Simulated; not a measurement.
# Calculated records

```
Lattice dynamics of NbTe2 monolayer (1T)
1.0
     3.58381    0.00000    0.00000
    -1.79191    3.10367    0.00000
     0.00000    0.00000   30.42400
Nb Te
1 2
Direct
  0.00000 0.00000 0.32869
  0.33333 0.66667 0.38985
  0.66667 0.33333 0.26753
# method: DFT PBEsol, scalar-relativistic, plane waves, PAW; PAW set soft_1
# program: unnamed code
# settings of one run: cutoff 420 eV, 18×18×1 k-mesh, 6×6×1 q-mesh, Methfessel-Paxton occupations, smearing width 0.2 eV, PAW set soft 1
# cost: 5 runs, 46 min in all on 4 threads of Arm Neoverse V1, shared host (the runs of this entry)
# notes: Values taken over the cell’s volume include its vacuum. The program’s warnings: eigensolver not converged, symmetry narrowed by fft grid and vibrations at or below zero. With no gap, or one that is small against the smearing, the frequencies hang on the k mesh and the smearing, most of all near Kohn anomalies. The phonon runs are without spin polarisation, although the cell has an odd electron count. In a sheet or slab the interpolated bending branch near Γ is rough, since the rotational sum rule isn’t imposed. Spin-orbit coupling is left out, which can matter for the heavy elements here. [rest of the remark cut]
# space group after relaxation (within 0.01 Å): P-3m1
# area per atom: 3.71 Å²
# electronic character: no gap on this mesh
# highest optical mode at the zone centre (no LO-TO term): 280 cm⁻¹
# lowest optical zone-centre mode: 105 cm⁻¹
# lowest mode on the q mesh (acoustic modes at Γ apart): -89.9 cm⁻¹
# highest frequency on the path or at a solved wavevector: 280 cm⁻¹
# imaginary modes on the 6×6×1 q mesh: yes
```

[Logs are printed without paths, hosts, clocks, repeated set-up lines and the standing remarks that a program may print on its own settings, such as how far it seeks lower states.]

[Hosts, paths, dates, database ids (printed as entryN), source tags and the programs' standing remarks are cut or masked in the printed files.]
